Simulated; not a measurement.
## HfB2/SiC/Mg: conductance for both polarities

Wanted: the change of resistance of HfB2/SiC/Mg with the barrier's polarity. The lower electrode is HfB2 AlB2(0001), the upper one Mg hcp(0001); the barrier is SiC zinc blende(111) (whole bilayers). In the first transport cell, after relaxation, the nearest pair of electrode and barrier is Hf–C at 2.19 Å, along the normal, at the lower face and Mg–Si at 3.02 Å, at a slant, at the upper one. All share a net of side 3.15 Å, which strains the lower electrode by +0.0 %, the upper one by -1.2 % and the barrier by +1.7 %, against typed lattice constants near PBE's. The first steps treat the bulk electrodes alone.

Calculated with an electronic-structure code; PBE DFT, plane waves, PAW files, in the first sound run; inputs show where later runs differ.

This is a report of a sequence of runs, with most program output left out.

### Step 1. Starting point

The structure is hexagonal, space group P6/mmm (No. 191). The conventional cell has a = 3.150 Å, b = 3.150 Å, c = 3.490 Å, α = 90.00°, β = 90.00°, γ = 120.00°. Nearest to Hf lie 12 B at 2.52 Å. B has 3 B at 1.82 Å and 6 Hf at 2.52 Å nearest. Farther neighbours are not listed.

As a file:

```cif
data_structure
_symmetry_space_group_name_H-M 'P 1'
_symmetry_Int_Tables_number 1
_cell_length_a 3.1500
_cell_length_b 3.1500
_cell_length_c 3.4900
_cell_angle_alpha 90.000
_cell_angle_beta 90.000
_cell_angle_gamma 120.000
_cell_volume 29.99
loop_
_atom_site_label
_atom_site_type_symbol
_atom_site_fract_x
_atom_site_fract_y
_atom_site_fract_z
_atom_site_occupancy
Hf1 Hf 0.00000 0.00000 0.00000 1
B2 B 0.33333 0.66667 0.50000 1
B3 B 0.66667 0.33333 0.50000 1
```

### Step 2. Layer spacing of the electrode, 3 atoms, electrode HfB2 AlB2(0001)

The electrode is held to the junction's net and relaxed along the normal; its spacing is used for the ideal lead layers.

The input, input.yaml:

```yaml
crystal:
  lattice:
    - [3.15, 0.0, 0.0]
    - [-1.575, 2.7279800219, 0.0]
    - [0.0, 0.0, 3.49]
  atoms:
    - { symbol: Hf, position: [0.0, 0.0, 0.0] }
    - { symbol: B, position: [0.3333333333, 0.6666666667, 0.5] }
    - { symbol: B, position: [0.6666666667, 0.3333333333, 0.5] }
kpoints:
  mp_grid: { grid: [12, 12, 9] }
scf:
  occupations: { method: fermi_dirac, width: 0.1 }
  max_iter: 150
hamiltonian:
  xc: pbe
relax:
  f_tol: 0.01
  max_steps: 40
  cell: { fix: [a, b, angles] }
```

Run with:

```console
dft run input.yaml --threads 4 --pin off --max-ram 10240MiB --backend cpu --events-out ev --progress --plain --runs-dir out
```

Run time: 3 s. Hardware: 4 threads of Arm Neoverse V1, shared host; peak memory 0.38 GiB.

The steps of the relaxation:

```tsv
step	energy less that of the first step (eV)	largest force component (eV/Å)	pressure (GPa)	volume (Å³)
1	0.0000	0.0000	-0.96	29.99
2	-0.0001	0.0000	-0.41	29.92
3	-0.0001	0.0000	-0.65	29.95
4*	-0.0001	0.0000	-0.66	29.95
```

Relaxation steps marked * repeat the geometry before them on a plane-wave basis chosen anew for their cell, so energy and pressure can jump there.

The run keeps the 24 symmetry operations that it works with, so distortions that break them were not tested.

```tsv
conventional cell, symmetrised	before	after	change
a (Å)	3.150	3.150	-0.0 %
b (Å)	3.150	3.150	-0.0 %
c (Å)	3.490	3.485	-0.1 %
volume (Å³/atom)	10.00	9.98	-0.1 %
```

The relaxed structure:

```cif
data_structure
_symmetry_space_group_name_H-M 'P 1'
_symmetry_Int_Tables_number 1
_cell_length_a 3.1500
_cell_length_b 3.1500
_cell_length_c 3.4853
_cell_angle_alpha 90.000
_cell_angle_beta 90.000
_cell_angle_gamma 120.000
_cell_volume 29.95
loop_
_atom_site_label
_atom_site_type_symbol
_atom_site_fract_x
_atom_site_fract_y
_atom_site_fract_z
_atom_site_occupancy
Hf1 Hf 0.00000 0.00000 0.00000 1
B2 B 0.33333 0.66667 0.50000 1
B3 B 0.66667 0.33333 0.50000 1
```

Numbers from this step:

| Quantity | Value |
| --- | --- |
| free energy | -16036.2213 eV |
| Fermi energy | 20.42 eV |
| pressure | -0.6551 GPa |

The cell shrank by 0.1 % in volume.

### Step 3. The strained electrode, 2 atoms, electrode Mg hcp(0001)

System of this step: Mg. It takes space group P6_3/mmc (No. 194, hexagonal). Conventional cell: a = 3.150 Å, b = 3.150 Å, c = 5.236 Å, α = 90.00°, β = 90.00°, γ = 120.00°. Mg has 12 Mg at 3.15 to 3.19 Å nearest.

input.yaml, the sections that differ from step 2:

```yaml
crystal:
  lattice:
    - [3.15, 0.0, 0.0]
    - [-1.575, 2.7279800219, 0.0]
    - [0.0, 0.0, 5.2355548589]
  atoms:
    - { symbol: Mg, position: [0.0, 0.0, 0.0] }
    - { symbol: Mg, position: [0.3333333333, 0.6666666667, 0.5] }
kpoints:
  mp_grid: { grid: [12, 12, 6] }
# scf, hamiltonian, relax: as in step 2
```

Run time: 2 s. Hardware: 4 threads; peak memory 0.33 GiB; 7.1 s of CPU time.

The steps of the relaxation:

```tsv
step	energy less that of the first step (eV)	largest force component (eV/Å)	pressure (GPa)	volume (Å³)
1	0.0000	0.0000	0.81	44.99
2	-0.0008	0.0000	1.06	44.69
3	-0.0009	0.0000	1.13	44.60
4*	-0.0009	0.0000	1.13	44.60
```

Relaxation steps marked * repeat the geometry before them on a plane-wave basis chosen anew for their cell, so energy and pressure can jump there.

Forces are held to the 24 operations that the run works with; a distortion that breaks them can't arise in this run.

```tsv
conventional cell, symmetrised	before	after	change
a (Å)	3.150	3.150	-0.0 %
b (Å)	3.150	3.150	-0.0 %
c (Å)	5.236	5.191	-0.9 %
volume (Å³/atom)	22.49	22.30	-0.9 %
```

Final coordinates:

```
Mg
1.0
     3.15000    0.00000    0.00000
    -1.57500    2.72798    0.00000
     0.00000    0.00000    5.19057
Mg
2
Direct
  0.00000 0.00000 0.00000
  0.33333 0.66667 0.50000
```

Numbers from this step:

```
free energy  : -3847.6146 eV
Fermi energy : 5.876 eV
pressure     : 1.134 GPa
```

### Step 4. Relaxing the interfaces, box 41.6 Å, polarity C face on the lower electrode

System of this step: HfB2/SiC/Mg. The cell holds 18 atoms: 4 B, 2 Hf, 4 C, 4 Si and 4 Mg. Its edges and angles: a = 3.150 Å, b = 3.150 Å, c = 41.585 Å, α = 90.0°, β = 90.0°, γ = 120.0°. Vacuum lies along c.

Tunnelling depends exponentially on distance, so the interfaces are relaxed first. A short slab in vacuum serves: only the barrier and the layers next to it are taken over, and later cells can add or drop layers in the barrier's middle. The dipole correction removes the field that unlike faces would set up across the vacuum.

The input, input.yaml:

```yaml
crystal:
  lattice:
    - [3.15, 0.0, 0.0]
    - [-1.575, 2.7279800219, 0.0]
    - [0.0, 0.0, 41.5845759496]
  atoms:
    - { symbol: B, position: [0.33333333, 0.66666667, 0.1923790208] }
    - { symbol: B, position: [0.66666667, 0.33333333, 0.1923790208] }
    - { symbol: Hf, position: [0.0, 0.0, 0.2343416947] }
    - { symbol: B, position: [0.33333333, 0.66666667, 0.2763043686] }
    - { symbol: B, position: [0.66666667, 0.33333333, 0.2763043686] }
    - { symbol: Hf, position: [0.0, 0.0, 0.3182670425] }
    - { symbol: C, position: [0.0, 0.0, 0.3798283291] }
    - { symbol: Si, position: [0.33333333, 0.66666667, 0.3948493741] }
    - { symbol: C, position: [0.33333333, 0.66666667, 0.439912509] }
    - { symbol: Si, position: [0.66666667, 0.33333333, 0.454933554] }
    - { symbol: C, position: [0.66666667, 0.33333333, 0.499996689] }
    - { symbol: Si, position: [0.0, 0.0, 0.5150177339] }
    - { symbol: C, position: [0.0, 0.0, 0.5600808689] }
    - { symbol: Si, position: [0.33333333, 0.66666667, 0.5751019139] }
    - { symbol: Mg, position: [0.66666667, 0.33333333, 0.6187689323] }
    - { symbol: Mg, position: [0.33333333, 0.66666667, 0.6817196146] }
    - { symbol: Mg, position: [0.66666667, 0.33333333, 0.7446702969] }
    - { symbol: Mg, position: [0.33333333, 0.66666667, 0.8076209792] }
kpoints:
  mp_grid: { grid: [8, 8, 1] }
scf:
  occupations: { method: fermi_dirac, width: 0.1 }
  max_iter: 150
hamiltonian:
  xc: pbe
efield:
  axis: 3
  dipole_correction: true
relax:
  f_tol: 0.04
  max_steps: 90
output:
  forces: true
```

Elapsed: 37 s, on 4 threads; peak memory 1 GiB.

Relaxation path:

```tsv
step	energy less that of the first step (eV)	largest force component (eV/Å)
1	0.0000	2.3939
2	-0.9100	0.9024
3	-1.1841	0.5246
4	-1.2180	0.1115
5	-1.2193	0.0283
```

Forces are held to the 6 operations that the run works with; a distortion that breaks them can't arise in this run.

The atoms that moved most (Å):

```tsv
atom	dx	dy	dz	length
Mg15	0.000	0.000	0.371	0.371
Mg16	0.000	0.000	0.354	0.354
Mg18	0.000	0.000	0.331	0.331
Mg17	0.000	0.000	0.314	0.314
Si8	0.000	0.000	-0.313	0.313
Si10	0.000	0.000	-0.284	0.284
Si12	0.000	0.000	-0.265	0.265
C9	0.000	0.000	-0.261	0.261
```

The relaxed structure:

```cif
data_structure
_symmetry_space_group_name_H-M 'P 1'
_symmetry_Int_Tables_number 1
_cell_length_a 3.1500
_cell_length_b 3.1500
_cell_length_c 41.5846
_cell_angle_alpha 90.000
_cell_angle_beta 90.000
_cell_angle_gamma 120.000
_cell_volume 357.34
loop_
_atom_site_label
_atom_site_type_symbol
_atom_site_fract_x
_atom_site_fract_y
_atom_site_fract_z
_atom_site_occupancy
B1 B 0.33333 0.66667 0.19664 1
B2 B 0.66667 0.33333 0.19662 1
Hf3 Hf 0.00000 0.00000 0.23570 1
B4 B 0.33333 0.66667 0.27853 1
B5 B 0.66667 0.33333 0.27855 1
Hf6 Hf 0.00000 0.00000 0.32080 1
C7 C 0.00000 0.00000 0.37358 1
Si8 Si 0.33333 0.66667 0.38731 1
C9 C 0.33333 0.66667 0.43363 1
Si10 Si 0.66667 0.33333 0.44809 1
C11 C 0.66667 0.33333 0.49418 1
Si12 Si 0.00000 0.00000 0.50863 1
C13 C 0.00000 0.00000 0.55469 1
Si14 Si 0.33333 0.66667 0.56982 1
Mg15 Mg 0.66667 0.33333 0.62769 1
Mg16 Mg 0.33333 0.66667 0.69022 1
Mg17 Mg 0.66667 0.33333 0.75221 1
Mg18 Mg 0.33333 0.66667 0.81557 1
```

This step gave:

| Property | Result |
| --- | --- |
| free energy | -43311.4926 eV |
| Fermi energy | 5.473 eV |

The largest force component on a free atom ends at 0.028 eV/Å. At one or more of this run's solves the program warned of density in the dipole ramp over its bound, where dipole, forces and levels can be off.

### Step 5. The open system: T(E), polarity C face on the lower electrode, gap between the electrodes 12.76 Å

This step: PBE DFT, plane waves, PAW files; ballistic transmission by layer matching between semi-infinite leads.

System of this step: HfB2/SiC/Mg. The cell holds 35 atoms: 6 Hf, 10 B, 4 C, 4 Si and 11 Mg. Its edges and angles: a = 3.150 Å, b = 3.150 Å, c = 70.161 Å, α = 90.0°, β = 90.0°, γ = 120.0°. Regions: left electrode, 16 atoms (6 Hf and 10 B); barrier, 8 atoms (4 C and 4 Si); right electrode, 11 atoms (11 Mg). Vacuum lies along c.

The relaxed core is set between ideal electrode layers (this cell holds 8 atomic planes between the electrodes; where that differs from the relaxed slab, whole periods were copied in or cut out without a new relaxation), which the solver continues as semi-infinite leads. A wide energy window on a coarse mesh (12×12) shows where the Fermi level lies against the barrier's bands; the projected density of states shows how far the metals' states reach in.

The input, input.yaml:

```yaml
crystal:
  lattice:
    - [3.15, 0.0, 0.0]
    - [-1.575, 2.7279800219, 0.0]
    - [0.0, 0.0, 70.1608252226]
  atoms:
    - { symbol: Hf, position: [0.0, 0.0, 0.0997707763] }
    - { symbol: B, position: [0.33333333, 0.66666667, 0.124608573] }
    - { symbol: B, position: [0.66666667, 0.33333333, 0.124608573] }
    - { symbol: Hf, position: [0.0, 0.0, 0.1494463697] }
    - { symbol: B, position: [0.33333333, 0.66666667, 0.1742841663] }
    - { symbol: B, position: [0.66666667, 0.33333333, 0.1742841663] }
    - { symbol: Hf, position: [0.0, 0.0, 0.199121963] }
    - { symbol: B, position: [0.33333333, 0.66666667, 0.2239597597] }
[... 23 atom lines left out ...]
    - { symbol: Mg, position: [0.33333333, 0.66666667, 0.7892577701] }
    - { symbol: Mg, position: [0.66666667, 0.33333333, 0.8262482546] }
    - { symbol: Mg, position: [0.33333333, 0.66666667, 0.8632387391] }
    - { symbol: Mg, position: [0.66666667, 0.33333333, 0.9002292237] }
kpoints:
  mp_grid: { grid: [12, 12, 1] }
scf:
  occupations: { method: fermi_dirac, width: 0.1 }
  max_iter: 150
hamiltonian:
  xc: pbe
output:
  transmission:
    kmesh: [12, 12]
    e_range: [-2, 3]
    de: 0.1
    leads: [[6, 9], [29, 31]]
  dos: { projected: true, e_range: [-6, 5], de: 0.05 }
  write_potential: true
  write_density: true
  volumetric_format: npy
  elf: true
```

The job ended after 3.5 min (4 threads; peak memory 4 GiB; 14 min of CPU time).

Numbers from this step:

| Property | Result |
| --- | --- |
| free energy | -120610.1727 eV |
| Fermi energy | 8.934 eV |
| level to which the leads are filled | 0 eV from the Fermi level |
| transmission at the Fermi level (a spin, zone mean) | 5.35e-5 |
| channels of the lower lead | 0.3403 |
| channels of the upper lead | 0.7569 |
| potential step in the lower lead | 139.8 meV |
| potential step in the upper lead | 20.7 meV |

One spin. Table of transmission, zone mean by energy, zero at the Fermi level:

```tsv
energy (eV)	transmission, zone mean
-2.00	0.0471
-1.80	0.0775
-1.70	0.155
-1.50	0.0467
-1.30	0.0447
-1.10	0.0228
-1.00	0.00994
-0.80	0.00346
-0.60	9.0e-4
-0.40	4.1e-4
-0.30	3.4e-4
-0.10	1.5e-4
0.00	5.3e-5
0.10	1.4e-4
0.20	1.2e-4
0.40	3.0e-4
0.60	0.0184
0.80	0.00405
0.90	0.00341
1.10	0.00292
1.30	0.00361
1.40	0.00441
1.60	0.00610
1.80	0.0111
2.00	0.0201
2.10	0.0290
2.30	0.0625
2.50	0.0939
2.70	0.102
2.80	0.115
3.00	0.246
```

One spin. The open channels, zone mean by energy, zero at the Fermi level:

```tsv
energy (eV)	lower lead	upper lead
-2.00	0.938	0.882
-1.80	0.812	0.965
-1.70	0.729	1
-1.50	0.521	1
-1.30	0.604	0.965
-1.10	0.632	1.05
-1.00	0.632	1.01
-0.80	0.632	0.840
-0.60	0.257	0.715
-0.40	0.215	0.882
-0.30	0.257	0.924
-0.10	0.340	1.01
0.00	0.340	0.757
0.10	0.340	0.840
0.20	0.340	0.924
0.40	0.479	0.979
0.60	0.604	1.27
0.80	0.688	1.19
0.90	0.854	1.44
1.10	1.03	1.40
1.30	1.20	1.23
1.40	1.33	1.27
1.60	1.62	1.23
1.80	1.73	1.30
2.00	1.60	1.30
2.10	1.77	1.34
2.30	1.74	1.38
2.50	1.70	1.55
2.70	1.74	1.51
2.80	2.06	1.49
3.00	2.01	1.53
```

Transmission over k1 and k2. At 0.0000 eV from the Fermi level.

Ten even steps from '_' (0.00 × 1e-4) to '@' (7.21 × 1e-4):
```
________________________
________________________
________________________
__________%%____________
________%%####%%________
__________##@@##________
__________%%####%%______
______________%%________
________________________
________________________
________________________
________________________
```
Columns: k1 (b1) from -0.5 to 0.417; rows upwards: k2 (b2) from -0.5 to 0.417.

Open channels of the lower lead over k1 and k2. At 0.0000 eV from the Fermi level.

Values, 12 rows by 12 columns:
```
0.00 0.00 0.00 0.00 0.00 0.00 0.00 0.00 1.00 0.00 0.00 1.00
1.00 0.00 0.00 0.00 2.00 0.00 0.00 0.00 1.00 0.00 0.00 0.00
0.00 0.00 0.00 0.00 0.00 0.00 0.00 0.00 0.00 0.00 0.00 0.00
1.00 0.00 2.00 0.00 0.00 2.00 0.00 0.00 2.00 0.00 1.00 1.00
0.00 0.00 0.00 0.00 2.00 1.00 1.00 2.00 0.00 0.00 0.00 0.00
0.00 0.00 0.00 0.00 0.00 1.00 1.00 1.00 0.00 0.00 0.00 0.00
0.00 0.00 0.00 0.00 0.00 2.00 1.00 1.00 2.00 0.00 0.00 0.00
1.00 1.00 1.00 0.00 2.00 0.00 0.00 2.00 0.00 0.00 2.00 0.00
0.00 0.00 0.00 0.00 0.00 0.00 0.00 0.00 0.00 0.00 0.00 0.00
1.00 0.00 0.00 0.00 1.00 0.00 0.00 0.00 2.00 0.00 0.00 0.00
0.00 1.00 0.00 0.00 1.00 0.00 0.00 0.00 0.00 0.00 0.00 0.00
0.00 0.00 1.00 0.00 1.00 0.00 0.00 0.00 1.00 0.00 1.00 0.00
```
Columns: k1 (b1) from -0.5 to 0.417; rows upwards: k2 (b2) from -0.5 to 0.417.

Open channels of the upper lead over k1 and k2. At 0.0000 eV from the Fermi level.

Ten even steps from '0' (0.00) to '9' (3.00):
```
603333060000
033000330090
330333303300
030333330300
630333333036
603333333330
663033333303
000303333303
300330333303
009003300033
600006033330
660306660306
```
Columns: k1 (b1) from -0.5 to 0.417; rows upwards: k2 (b2) from -0.5 to 0.417.

Projected DOS an atom over height of the atomic layer and energy from the Fermi level. Layers: Hf B2 Hf B2 Hf B2 Hf B2 Hf B2 Hf C Si C Si C Si C Si Mg Mg Mg Mg Mg Mg Mg Mg Mg Mg Mg; projections on atoms miss part of the total, and the computed bands can run out at the top of the range; a column is the mean of 2 neighbouring layers, the last of those left over.

Values in states/eV, 22 rows by 15 columns, each cell a mean:
```
0.62 0.62 0.64 0.60 0.64 0.52 0.22 0.27 0.26 0.15 0.02 0.02 0.02 0.02 0.02
0.53 0.61 0.60 0.63 0.65 0.63 0.27 0.30 0.32 0.17 0.03 0.03 0.03 0.03 0.05
0.58 0.55 0.62 0.59 0.58 0.59 0.24 0.25 0.29 0.19 0.05 0.06 0.06 0.06 0.06
0.64 0.55 0.50 0.50 0.51 0.52 0.17 0.18 0.24 0.21 0.06 0.06 0.06 0.05 0.06
0.66 0.47 0.46 0.46 0.46 0.37 0.12 0.15 0.19 0.20 0.07 0.08 0.09 0.08 0.07
0.80 0.43 0.47 0.48 0.42 0.37 0.08 0.11 0.16 0.19 0.08 0.09 0.07 0.08 0.08
0.51 0.36 0.38 0.42 0.38 0.27 0.03 0.05 0.13 0.19 0.08 0.08 0.09 0.08 0.10
0.55 0.33 0.38 0.36 0.31 0.26 0.03 0.03 0.10 0.20 0.10 0.09 0.08 0.11 0.13
0.38 0.15 0.20 0.17 0.20 0.54 0.10 0.04 0.07 0.22 0.15 0.15 0.16 0.15 0.16
0.68 0.13 0.13 0.16 0.21 0.85 0.07 0.02 0.05 0.17 0.16 0.15 0.15 0.12 0.12
0.84 0.13 0.09 0.08 0.08 0.18 0.02 0.02 0.05 0.17 0.14 0.13 0.13 0.14 0.13
0.42 0.17 0.16 0.17 0.14 0.20 0.05 0.05 0.08 0.19 0.12 0.14 0.13 0.15 0.18
0.33 0.21 0.24 0.22 0.22 0.67 0.42 0.23 0.14 0.23 0.21 0.20 0.21 0.20 0.26
0.60 0.41 0.30 0.32 0.40 1.14 0.45 0.32 0.24 0.31 0.26 0.28 0.26 0.30 0.29
0.45 0.41 0.39 0.39 0.42 0.71 0.35 0.37 0.36 0.34 0.26 0.24 0.27 0.25 0.29
0.38 0.48 0.51 0.52 0.51 0.62 0.47 0.62 0.48 0.31 0.27 0.28 0.27 0.26 0.30
0.43 0.53 0.55 0.54 0.51 0.51 0.47 0.57 0.41 0.30 0.28 0.30 0.30 0.30 0.29
0.48 0.67 0.69 0.72 0.62 0.55 0.60 0.56 0.55 0.30 0.27 0.25 0.26 0.25 0.26
0.37 0.42 0.44 0.42 0.46 0.42 0.47 0.51 0.55 0.27 0.26 0.28 0.26 0.28 0.23
0.30 0.37 0.35 0.35 0.38 0.37 0.41 0.37 0.42 0.28 0.22 0.21 0.22 0.22 0.21
0.32 0.34 0.35 0.36 0.33 0.30 0.32 0.34 0.42 0.25 0.19 0.20 0.20 0.19 0.16
0.22 0.23 0.24 0.24 0.28 0.27 0.33 0.36 0.37 0.21 0.20 0.18 0.18 0.18 0.17
```
Columns: height of the atomic layer (Å) from 7.87 to 61.9 (not evenly spaced); rows upwards: energy from the Fermi level (eV) from -6 to 5.

ELF in the ca plane at fractional y = 0.333, with atoms of B and Si and C and Mg within 0.2 Å of it. It is the smooth field of the valence electrons, not physical close to the nuclei.

Ten even steps from '0' (0.00) to '9' (0.71), each cell a mean:
```
00000000000135665322248999732236999852224799
00000000000136888754588536974468734885447852
00000000000146899876798103986579500697568830
00000000000136788654579647964358845885347964
00000000000134664222248999632225999852223799
00000000000123432234325887423323688632332488
00000000000123431245424776324532577523542367
00000000000124442233325898423323799632332589
```
Columns run along c (16.0 Å, from fractional 0.00 to 0.23 of the cell), rows up along a (3.1 Å). Atoms in or near the plane, at fractional coordinates: B at (0.12, 0.67), B at (0.17, 0.67), B at (0.22, 0.67).

Valence density in the ca plane at fractional y = 0.333, with atoms of B and Si and C and Mg within 0.2 Å of it. It is the smooth field of the valence electrons, not physical close to the nuclei.

Ten even steps from '0' (0.0 e/Å³) to '9' (1.2 e/Å³), each cell a mean:
```
00000000000000000122223444222222344322222344
00000000000000000111124555321123455422112355
00000000000000000111124434321123534432112442
00000000000000000111124555321123455422112355
00000000000000000122223443222222344322222344
00000000000000000146422333235632233224653233
00000000000000000269732332248952233225973223
00000000000000000146422333235532233223653233
```
Columns run along c (16.0 Å, from fractional 0.00 to 0.23 of the cell), rows up along a (3.1 Å). Atoms in or near the plane, at fractional coordinates: B at (0.12, 0.67), B at (0.17, 0.67), B at (0.22, 0.67).

Electrostatic potential energy in the ca plane at fractional y = 0.333, with atoms of B and Si and C and Mg within 0.2 Å of it. With pseudopotentials it is smooth inside the atoms' cores, unlike the true potential.

Ten even steps from '0' (-48 eV) to '9' (11 eV), each cell a mean:
```
88998789988998789988899999999999865789878999
99973158999985127999999999999998510278414899
99960038999983005999999999999998300167101799
99973268999986237999999999999998510378524899
88998889888898889988899999999999876799988999
67899998877889999876789998888999999999998889
66889898766789899876679998778999999999987789
77899998877889999877789999888999999999998889
```
Columns run along c (16.0 Å, from fractional 0.25 to 0.48 of the cell; values clipped at the 3rd and 97th percentile), rows up along a (3.1 Å). Atoms in or near the plane, at fractional coordinates: B at (0.27, 0.67), B at (0.32, 0.67), Si at (0.42, 0.67), C at (0.45, 0.67).

At the Fermi level the transmission is 5.3e-5, as a zone mean for one spin on this coarse mesh. At the Fermi level the layers of this cell's barrier hold from 0.0075 to 0.25 states an eV and atom. In the worse lead the potential repeats within 140 meV, which the program flags as too much for a lead, so G carries that doubt.

(Continued in part 2 of 3.)

[Logs are printed without paths, hosts, clocks, repeated set-up lines and the standing remarks that a program may print on its own settings, such as how far it seeks lower states.]

[Hosts, paths, dates, database ids (printed as entryN), source tags and the programs' standing remarks are cut or masked in the printed files.]
